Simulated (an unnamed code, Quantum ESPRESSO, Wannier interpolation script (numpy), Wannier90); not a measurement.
# 1 ML Cr on Rh(001), 1 substrate layers in the unnamed code and in Quantum ESPRESSO with Wannier90, part 2 of 2

The same cell of 1 ML Cr on Rh(001), 1 substrate layers goes through two programs. Which numbers are robust?

unnamed code, and Quantum ESPRESSO with Wannier90; PBE, plane waves, spinors with spin–orbit coupling; Wannier interpolation.

So far, Hall conductivity along the spin axis (e²/h): step 4 (sums over the zone) -0.548.

### Step 8. Subspace and localisation

Level of this step: PBE plane-wave DFT on spinors with spin-orbit coupling, PseudoDojo norm-conserving fully relativistic potentials; Wannier functions (Wannier90).

Wannier90 first disentangles the subspace, then fixes the gauge.

w.win

```
num_wann = 36
num_bands = 160
exclude_bands = 1-16
dis_win_max = 41.33
dis_froz_max = 4.47
dis_num_iter = 200
dis_conv_tol = 1e-7
dis_mix_ratio = 0.8
num_iter = 200
conv_tol = 1e-6
conv_window = 4
num_print_cycles = 50
guiding_centres = true
spinors = true
spn_formatted = true
write_u_matrices = true
begin projections
f=0.000000,0.000000,0.442782:s;p;d
f=0.500000,0.500000,0.557218:s;p;d
end projections
begin unit_cell_cart
ang
 2.68396500 0.00000000 0.00000000
 0.00000000 2.68396500 0.00000000
 0.00000000 0.00000000 15.80913200
end unit_cell_cart
begin atoms_frac
Rh 0.00000000 0.00000000 0.44278200
Cr 0.50000000 0.50000000 0.55721800
end atoms_frac
mp_grid = 5 5 1
begin kpoints
 0.0000000000 0.0000000000 0.0000000000
 0.0000000000 0.2000000000 0.0000000000
 0.0000000000 0.4000000000 0.0000000000
 ... (the rest of the uniform mesh)
end kpoints
```

Launch:

```console
> OMP_NUM_THREADS=1 mpirun -n 2 wannier90.x w > wannier90.out
```

The log of the run:

```text
[excerpt: banners, tables of k-points and intermediate centres left out]
                                    SYSTEM
                                    ------
                              Lattice Vectors (Ang)
                    a_1     2.683965   0.000000   0.000000
                    a_2     0.000000   2.683965   0.000000
                    a_3     0.000000   0.000000  15.809132
                   Unit Cell Volume:     113.88374  (Ang^3)
                        Reciprocal-Space Vectors (Ang^-1)
                    b_1     2.341009   0.000000   0.000000
[...]
 All done: wannier90 exiting
```

Wannier90's subspace iteration was stopped at its cap, which is common practice; the check of the interpolation is the first test of the model.

This step gave:

```yaml
gauge_invariant_spread: 28.58 Å²
diagonal_spread: 0.03462 Å²
off_diagonal_spread: 7.198 Å²
total_spread: 35.81 Å²
```

Interpolated by postw90 (geninterp) along a path through the zone, the model misses the run's bands near the Fermi energy by 12 meV r.m.s. (78 meV at most).

### Step 9. Berry-phase sums

The same sums are made on Wannier90's model.

A script takes Wannier90's subspace and gauge as they are, with no iterations of its own, and reads the exact spin matrices. Pairs of states closer than 0.02 eV are damped in the spin and orbital sums (the key broadening serves the optics alone). Meshes are rounded to multiples of the Wannier mesh, and the results are averaged over the point group, which imposes its zeros and equalities. The cell holds 15.8 Å along the normal, vacuum included. Logs give S/cm of that cell; tables and results give the sheet's conductance, and components with a current or field along the normal have no meaning. The axis is that of the majority spin, which the programs print as a positive magnetization.

berry.in

```
seed = w
model = wannier90
reduce_mesh = true
fermi_energy = 1.47098
temperature = 300
threads = 2
electrons = 15
moments = 0.000 0.000 -0.077  0.000 -0.000 3.282
meshes = 60 60 1  130 130 1  195 195 1
outer_window = -5.17 41.33
frozen_window = -5.17 4.47
broadening = 0.2
plane = -0.5 -0.5 -0.0  1 0 0  0 1 0
plane_points = 61
node_window = 0.2
node_mesh = 14
```

Launch:

```console
> python berry.py berry.in
```

The log of the run:

```text
Wannier interpolation of Berry-phase quantities

 bands 160, functions 36, k-points 25 (5 5 1), neighbours 6
 states in the outer window: 136 to 159; frozen: 19 to 23
 subspace: Omega_I = 28.5766 A^2 [...]; least singular value of the projections 1.53e-01; [...]; share on the trial orbitals 0.9714
 total spread 35.8087 A^2
   n      centre (A)                     spread (A^2)
   1   -0.4732    0.4761    7.2050     1.2003
   2    0.4842   -0.4802    7.1556     1.1810
   3   -0.0013    0.0022    5.8644     1.2178
   4    0.0015   -0.0011    5.8340     1.2811
   5    0.4817    0.4697    7.1888     1.2005
   6    0.0044   -0.0019    6.8200     0.8659
[...]
sums are averaged over 8 operations of the point group (4 with time reversal)
 Fermi level of the model for 15 electrons at 300 K: 1.4669 eV (-4 meV from the typed one)
 model ready after 4 s

 anomalous Hall conductivity at the Fermi level (S/cm)
   mesh            T = 0: yz          zx          xy    |  T: yz          zx          xy       seconds   points summed
   60   60    1          0.0         0.0       -67.0  |         0.0         0.0      -101.0       4.6      3600
  130  130    1          0.0         0.0       -87.6  |         0.0         0.0      -105.9       3.4      2625
  195  195    1          0.0         0.0       -83.3  |         0.0         0.0      -106.3       6.7      5250
 mesh 60 60 1: spin Hall z:xy x:yz y:zx      34.3       7.1      19.1; orbital     815.9     -70.1     317.5; Nernst   0.000   0.000  -0.709
 mesh 130 130 1: spin Hall z:xy x:yz y:zx      35.1       7.2      24.3; orbital     819.4     -70.3     311.0; Nernst   0.000   0.000  -0.751
 mesh 195 195 1: spin Hall z:xy x:yz y:zx      34.9       7.2      23.9; orbital     818.5     -70.1     313.2; Nernst   0.000   0.000  -0.706
 largest part removed by the averaging on the shifted mesh 60 60 1 (noise of model and mesh): ahc 1, shc 13, ohc 5

 at the Fermi level, T = 300 K: states below 15.000, density of states 2.343 /eV a cell
 anomalous Nernst conductivity yz zx xy (A/(m K)):     0.000     0.000    -0.706
 plasma energies xx yy zz (eV):    3.563    3.563    0.000
 spin moment of the model (muB):    0.000    0.000    3.877
 orbital moment about the atoms (muB):   0.0000   0.0000  -0.0364
 spin Hall conductivity ((hbar/e) S/cm); rows current, columns field
   x         0.0        0.0        0.0
             0.0        0.0        7.2
             0.0      -23.9        0.0
   y         0.0        0.0       -7.2
             0.0        0.0        0.0
            23.9        0.0        0.0
   z         0.0       34.9        0.0
           -34.9        0.0        0.0
             0.0        0.0        0.0
 orbital (atom-centred) Hall conductivity ((hbar/e) S/cm); rows current, columns field
   x         0.0        0.0        0.0
             0.0        0.0      -70.1
             0.0     -313.2        0.0
   y         0.0        0.0       70.1
             0.0        0.0        0.0
           313.2        0.0        0.0
   z         0.0      818.5        0.0
          -818.5        0.0        0.0
             0.0        0.0        0.0
 Berry curvature dipole D_ab:   0.0000  -0.0238   0.0000   0.0238   0.0000   0.0000   0.0000   0.0000   0.0000

[...]
curvature map on 61 x 61 points: largest |Omega| x y z (A^2)       15.4       15.5      115.7

 touching points of neighbouring bands within 0.2 eV: 0 found (1 s; the search isn't exhaustive)
    k (fractional)              lower band  E-EF (eV)  Chern number

 done after 22 s
```

It took 23 s on 2 threads; peak memory 0.34 GiB.

The model follows the run's bands within 1.5 eV of the Fermi energy to 12 meV r.m.s. and 78 meV at worst, inside the 50 and 400 meV that were set as limits.

On the meshes from coarse to fine the Hall conductance at 300 K reads -0.412, -0.432 and -0.434 e²/h. The last step changes it by under 1 %, so at the Fermi energy the sum has settled for this model.

On the meshes from coarse to fine the spin Hall component z:xy at 300 K reads 0.140, 0.143 and 0.142 (hbar/e) e²/h. The last step changes it by under 1 %, so at the Fermi energy the sum has settled for this model.

### Step 10. The two chains compared

Potentials: norm-conserving in the unnamed code, norm-conserving in Quantum ESPRESSO (the same PseudoDojo files). Cutoffs 1020 and 1088.5 eV, self-consistent meshes 8×8×1 and 8×8×1, smearing 0.05 and 0.05 eV.

```csv
quantity,unnamed code,Quantum ESPRESSO
"Hall conductivity, xy (e²/h)",-0.548,-0.434
"Nernst conductivity, xy (nA/K)",-1.573,-1.116
spin Hall conductivity ((hbar/e) e²/h),0.111,0.142
"miss along the path near the Fermi energy, r.m.s. (eV)",0.01246,0.0119
```

The runs together. The anomalous Hall conductivity by shift of the Fermi energy, zero at the neutral filling:

```csv
shift of the Fermi energy (eV),unnamed code (e²/h),Quantum ESPRESSO (e²/h)
-1.50,-0.487,-0.468
-1.40,2.34,2.27
-1.30,4.42,4.42
-1.20,3.16,2.84
-1.10,4.39,4.25
-1.00,3.85,3.83
-0.90,2.35,2.36
-0.80,1.22,1.26
-0.65,0.544,0.46
-0.55,-0.212,-0.315
-0.45,-0.064,-0.184
-0.35,0.49,0.006
-0.25,-0.063,-0.253
-0.15,-1.17,-0.961
-0.05,-0.997,-0.76
0.00,-0.548,-0.434
0.05,-0.397,-0.323
0.15,0.139,0.308
0.25,-0.59,-0.567
0.35,-2.42,-2.39
0.45,-1.59,-1.82
0.55,-1.00,-1.12
0.65,-0.451,-0.395
0.80,-0.88,-0.711
0.90,-1.25,-0.957
1.00,-1.06,-0.032
1.10,-0.21,-0.113
1.20,-0.08,-0.139
1.30,-0.085,-0.136
1.40,-0.093,-0.155
1.50,0.119,-0.053
```

### Step 11. Size in conductance quanta

The log gives -106.3 S/cm for a cell 15.81 Å high. A sheet's conductance is that value times the height: -106.3 S/cm × 15.81×10⁻⁸ cm = -1.681×10⁻⁵ S. One quantum is e²/h = 3.874×10⁻⁵ S, so the sheet carries -0.434 e²/h, whatever the vacuum.

### Step 12. What came out

- Hall conductivity, xy, the unnamed code: -0.548 e²/h
- Hall conductivity, xy, Quantum ESPRESSO: -0.434 e²/h
- spin Hall conductivity, the unnamed code: 0.111 (hbar/e) e²/h
- spin Hall conductivity, Quantum ESPRESSO: 0.142 (hbar/e) e²/h

**Reading.** The Hall conductivities, -0.548 and -0.434, differ by 21 % of the larger, more than the last mesh step of either sum. The cause can lie in the models or in the self-consistent states themselves; these runs don't tell which. The spin Hall conductivities, 0.111 and 0.142, differ by 22 % of the larger, more than the last mesh step of either sum. The cause can lie in the models or in the self-consistent states themselves; these runs don't tell which. A shift of the Fermi energy by ±0.1 eV moves the largest component of the unnamed-code model between -1.36 and -0.257 e²/h, so doping, disorder or another functional can change it much. Leaving out the off-diagonal position elements (the tight-binding limit) moves the Hall vector by 1.8 %. Over the scan the two curves (xy) lie furthest apart at a shift of 1.00 eV (-1.06 against -0.032), which is 23 % of the larger curve's peak. Both models are summed by one script on like meshes, so this tests the states and the Wannier functions, not the sum. The spin operators differ too: projected for the unnamed code, exact for Quantum ESPRESSO. The self-consistent runs give net moments of 3.86 and 3.86 μB a cell. In the results only the spin Hall component with the spin along the moments is given; where spin–orbit splittings are small, it also hangs on the damping of close pairs (0.02 eV here). Only the intrinsic part is computed; wherever there are carriers, scattering adds side-jump and skew parts of either sign. The typed magnetic state was kept; it was not shown to be the lowest, and a real sample may order otherwise. The atoms were not relaxed.

[Logs and program files are shortened in this print: banners, set-up blocks, solver, clock and traceback lines can be left out without a mark of their own.]

[Logs are printed without paths, hosts, clocks, repeated set-up lines and the standing remarks that a program may print on its own settings, such as how far it seeks lower states.]

[Hosts, paths, dates, database ids (printed as entryN), source tags and the programs' standing remarks are cut or masked in the printed files.]

[Where a cell is said to come from a database of computed structures, the database is the Materials Project.]

[Lattice constants of own cells that a recipe calls measured were typed without a cited source.]

[This study's Quantum ESPRESSO runs used version 7.5.]
